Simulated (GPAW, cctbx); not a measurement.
## By hand: from a DFT structure factor to an extinction distance in trigonal Te

trigonal Te, P3_121 (no. 152), a = 4.4991 Å, b = 4.4991 Å, c = 5.9402 Å, α = 90.00°, β = 90.00°, γ = 120.00°.

| atom | mult. | x | y | z |
| --- | --- | --- | --- | --- |
| Te1 | 3 | 0.2695 | 0 | 1/3 |

The start was typed in with rough parameters and relaxed.

A DFT run (GPAW, PBE, 450 eV, 5×5×3 k-points (along the axes of the calculation cell), Fermi–Dirac width 0.05 eV) gives the static X-ray structure factor of 102 as 24.554 e for the conventional cell; superposed free atoms give 24.441 e. **Problem.** Find the Fourier component V of the crystal potential and the two-beam extinction distance at 300 kV in both cases, then the holographic phase shift per nanometre.

**1. Geometry**

The cell volume is Ω = 104.13 Å³ and d(102) = 2.3621 Å, so g = 1/d = 0.4234 Å⁻¹.

**2. The nuclei**

Electrons feel nuclei as well as electrons, so the nuclear charges are summed with the same phases.

Phase sums Σ exp(2πi h·x), turned so that the total is real and positive: Te +0.597. Then F_Z = 52 × (+0.597) = 31.04 e. The electron term has the same sign for this reflection.

**3. Mott–Bethe**

Poisson's equation, term by term, gives V = (e/4πε₀)(F_Z − F)/(πΩg²), with e/4πε₀ = 14.3996 V Å.

The prefactor is 14.3996 × 2.3621²/(π × 104.13) = 0.24559 V per electron. Free atoms: (31.04 − 24.441) × 0.24559 = 1.622 V. Crystal: (31.04 − 24.554) × 0.24559 = 1.594 V. F changes by +0.46 % and V by -1.7 %: the same 0.11 e is measured against F_Z − F = 6.6 e in place of F = 24.4 e.

**4. Extinction distance**

In the two-beam case ξ = 1/(λU) with U = 2γm₀eV/h², that is ξ = 150.41 V Å²/(γλV).

At 300 kV, λ = 0.01969 Å and γ = 1.5871. Free atoms: ξ = 2969 Å. Crystal: ξ = 3020 Å. The thickness fringes go as sin²(πt/ξ), so the two patterns slip by a quarter of a period when t|1/ξ₁ − 1/ξ₀| = 1/4, at t ≈ 4336 nm, thicker than usual samples. Thermal motion, absorption and many-beam coupling, left out here, change a real pattern.

**5. Phase shift**

A slab run (normal [001], unrelaxed) gives a mean inner potential of 15.05 V; free atoms give 15.13 V. The phase shift is φ = C_E V₀ t, with C_E = (2π/λE)(E + m₀c²)/(E + 2m₀c²).

C_E = 6.526 × 10⁻³ rad/(V nm). The shift is 0.0982 rad/nm in the crystal and 0.0987 rad/nm for free atoms. A sample 50 nm thick gives φ = 4.91 rad; read with the free-atom value it would seem 49.7 nm thick.

**6. Answer**

V(102) is 1.59 V against 1.62 V, and ξ is 3020 against 2969 Å. The phase shift is 0.098 rad/nm, and free atoms would misjudge a thickness by -1 %. Limits: static atoms, two beams.

Measured cost of this study's runs, whether or not they are used above (Te), on shared hosts:

| program | run | level | atoms | k-mesh | cutoff | hardware | wall time |
| --- | --- | --- | --- | --- | --- | --- | --- |
| GPAW | relaxation | PBE | 3 | 5×5×3 | 570 eV | 8 MPI ranks of Arm Neoverse N1 | 17 s |
| GPAW | SCF and density | PBE | 3 | 5×5×3 | 450 eV | 8 MPI ranks of Arm Neoverse N1 | 8.5 s |
| cctbx | structure factors | – | – | – | – | 1 thread of Arm Neoverse N1 | 0.44 s |
| GPAW | slab of the crystal | PBE | – | 4×2×1 | 450 eV | 8 MPI ranks of Arm Neoverse N1 | 42 s |

Each time is that of one step. Some steps read the files of earlier runs, which need not all be listed here.
